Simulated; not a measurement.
## Support functions against plane waves on phosphorene, 3 layers, N on P sites

Are support functions accurate enough here, and are they any cheaper at this size?

Method: Kohn-Sham DFT, PBE+D3(BJ), PAW set soft_1, plane waves and support functions.

## (1) The structure

The cell holds 72 atoms: 48 P and 24 N. Its edges and angles: a = 10.340 Å, b = 9.102 Å, c = 29.176 Å, α = 90.0°, β = 90.0°, γ = 90.0°. 3 layers of phosphorene (a = 3.314 A), 3 x 2 cells, biaxial strain +4 %, every second layer slid by 0.500 of a1; facing planes 3.38, 3.4 A apart; 16 A of vacuum; 24 of 72 P replaced by N at random; displaced by a Gaussian of 0.02 A. Regions: layer 1, 24 atoms (18 P and 6 N); layer 2, 24 atoms (9 N and 15 P); layer 3, 24 atoms (9 N and 15 P). Vacuum lies along c.

## (2) Script and output

The script builds the cell with ASE, from fixed seeds where it draws at random, so the run can be repeated from this text alone. The 1×2×1 mesh puts more points along the shorter directions, so that along the periodic directions points times cell width come to 10.3 Å or more. A smearing of 0.025 eV is typed, for levels that come near the Fermi level; it changes nothing where a wide gap is open. A dispersion term (D3(BJ)) is added because semilocal functionals miss the attraction between layers or molecules. The PAW files are read from a folder beside the script (unnamed code's set soft_1), and the density starts from superposed atoms. The mixing is lowered to 0.2 for the support functions, as a precaution against charge sloshing in long or inhomogeneous cells. Plane waves come first and serve as the reference; failures are caught so that the loop goes on.

Input file support_vs_pw.py:

```python
import time
import warnings
import numpy as np
from ase import Atoms
from ase.build import make_supercell
import dft as az

warnings.simplefilter("ignore", az.DeckWarning)
u1 = Atoms(['P', 'P', 'P', 'P'], cell=[3.314, 4.376, 1], pbc=True,
          scaled_positions=[[0, 0.0806, 1.066], [0, -0.0806, -1.066], [0.5, 0.4194, 1.066], [0.5, 0.5806, -1.066]])  # z in A
cell = [10.3397, 9.1021, 90]  # common in-plane cell: a, b, gamma
layers = [(u1, [[3, 0], [0, 2]], [0, 0], 1),
          (u1, [[3, 0], [0, 2]], [0.16667, 0], 1),
          (u1, [[3, 0], [0, 2]], [0, 0], 1)]
gaps = [3.38, 3.4, 16]
atoms, top = Atoms(), 0.0
for k, (u, M, shift, flip) in enumerate(layers):
    s = make_supercell(u, [M[0] + [0], M[1] + [0], [0, 0, 1]], wrap=False)
    z = flip * s.positions[:, 2]; f = s.get_scaled_positions(wrap=False)
    s.set_cell([cell[0], cell[1], 1, 90, 90, cell[2]]); s.set_scaled_positions(np.c_[f[:, :2] + shift, z - z.min() + top]); s.set_tags(k)
    top = s.positions[:, 2].max() + gaps[k]; atoms += s
atoms.set_cell([cell[0], cell[1], top, 90, 90, cell[2]]); atoms.pbc = True
atoms.center(axis=2)
rng = np.random.default_rng(40256)
sites = rng.permutation([a.index for a in atoms if a.symbol == 'P'])
new = ['N'] * 24
for k, e in zip(sites, new): atoms[k].symbol = e
atoms.rattle(0.02, seed=40256)
atoms.wrap()
print("formula", atoms.get_chemical_formula(mode="reduce") if len(atoms) < 20 else atoms.get_chemical_formula())
print("cell (A, deg)", np.round(atoms.cell.cellpar(), 3))

base = (
    az.Crystal.from_ase(atoms)
    .calculation()
    .functional("pbe", dispersion="d3bj")
    .pseudopotentials("paw", paw={"folder": "./paw"}, xc_functional="pbe")
    .basis(450)
    .kpoints(1, 2, 1)
    .occupations("fermi_dirac", width=0.025)
    .forces()
    .band_table()
)
runs = {'plane waves': base}
for level in ['low', 'medium']:
    runs[level] = base.eigensolver('support_functions', accuracy=level).mixing(beta=0.2)
for radius in [3.4, 4.1, 4.7, 5.3]:
    runs[f'R = {radius} A'] = base.eigensolver('support_functions', accuracy='medium', radius=radius).mixing(beta=0.2)

def gap_of(report):
    e = np.concatenate(report["eigenvalues_ev"]); f = np.concatenate(report["occupations"])
    f = f / f.max()  # a half-filled level counts on both sides, so the gap is then zero
    return e[f > 0.3].max(), e[f < 0.7].min()

rows = []
for name, calc in runs.items():
    start = time.time()
    try:
        r = calc.run(threads=8).report
    except az.DftError as error:
        print(name, 'failed:', str(error)[:110])
        continue
    homo, lumo = gap_of(r)
    rows.append((name, r['free_energy_ev'] / len(atoms), np.array(r['forces_ev_ang']), max(lumo - homo, 0), np.nan, r['n_iterations'], time.time() - start))
    print(name, f"F = {r['free_energy_ev']:.4f} eV, {r['n_iterations']} iterations, {time.time() - start:.0f} s", flush=True)

ref = rows[0]
scale = np.sqrt(np.mean(ref[2] ** 2))
print(f"r.m.s. force of the reference: {scale:.3f} eV/A")
print("       basis  dE (meV/atom)  dF rms (meV/A)  dF (%)  gap (eV)  iter  time (s)")
for name, e, f, gap, p, n, t in rows:
    df = np.sqrt(np.mean((f - ref[2]) ** 2))
    print(f"{str(name):>12s} {1000 * (e - ref[1]):14.2f} {1000 * df:15.2f} {100 * df / scale:7.2f} {gap:9.3f} {n:5d} {t:9.1f}")
```

On the command line:

```bash
python support_vs_pw.py
```

The program printed:

```text
formula N24P48
cell (A, deg) [10.34   9.102 29.176 90.    90.    90.   ]
plane waves F = -45410.0106 eV, 21 iterations, 22 s
low F = -45410.0418 eV, 18 iterations, 58 s
medium F = -45410.0418 eV, 21 iterations, 65 s
R = 3.4 A failed: SCF: the radius of support functions is under 3.97 Å, the least for these sites at the functions' level (scf.e
R = 4.1 A F = -45410.0418 eV, 21 iterations, 63 s
R = 4.7 A F = -45410.0418 eV, 21 iterations, 80 s
R = 5.3 A F = -45410.0418 eV, 22 iterations, 112 s
r.m.s. force of the reference: 1.527 eV/A
       basis  dE (meV/atom)  dF rms (meV/A)  dF (%)  gap (eV)  iter  time (s)
 plane waves           0.00            0.00    0.00     0.428    21      22.3
         low          -0.43            0.21    0.01     0.428    18      57.7
      medium          -0.43            0.20    0.01     0.428    21      64.8
   R = 4.1 A          -0.43            0.23    0.02     0.428    21      63.4
   R = 4.7 A          -0.43            0.15    0.01     0.428    21      80.1
   R = 5.3 A          -0.43            0.15    0.01     0.428    22     112.2
```

The job ended after 6.7 min (8 threads of Intel Xeon at 2.60GHz (Ice Lake), shared host; peak memory 7.2 GiB).

## (3) Results

```
reference run                           : plane waves, 22 s
r.m.s. force component of the reference : 1.53 eV/Å
largest r.m.s. force difference         : 0.234 meV/Å (radius 4.1 Å)
smallest r.m.s. force difference        : 0.147 meV/Å (radius 4.7 Å)
energy differences                      : -0.434 to -0.434 meV/atom
```

**Reading.** The cheapest setting whose forces lie within 1 % of the reference is low, at 2.6 times the reference's time. The cell is far from relaxed, so 1 % of its forces is a lenient mark. At 72 atoms, on a shared host, the support-function runs take 2.6 to 5.0 times as long as plane waves; they are meant for larger cells, which this script doesn't test, and these runs keep the full density matrix. Where the grid is fine enough, totals of the two bases differ a little, through their grids or the reference's own cutoff, so differences of energy should be taken within one basis. 1 of the loop's runs failed or was refused, so the table lacks it. Notices that the program raised in these runs, those on memory apart (the script silences some of them): band table not solved further and symmetry auto disabled.

[Logs are printed without paths, hosts, clocks, repeated set-up lines and the standing remarks that a program may print on its own settings, such as how far it seeks lower states.]

[Hosts, paths, dates, database ids (printed as entryN), source tags and the programs' standing remarks are cut or masked in the printed files.]

[Scripts of this kind were picked in part by their result: those with far moves, changed bonds, near-zero gaps or large misses at database cells are mostly left out.]
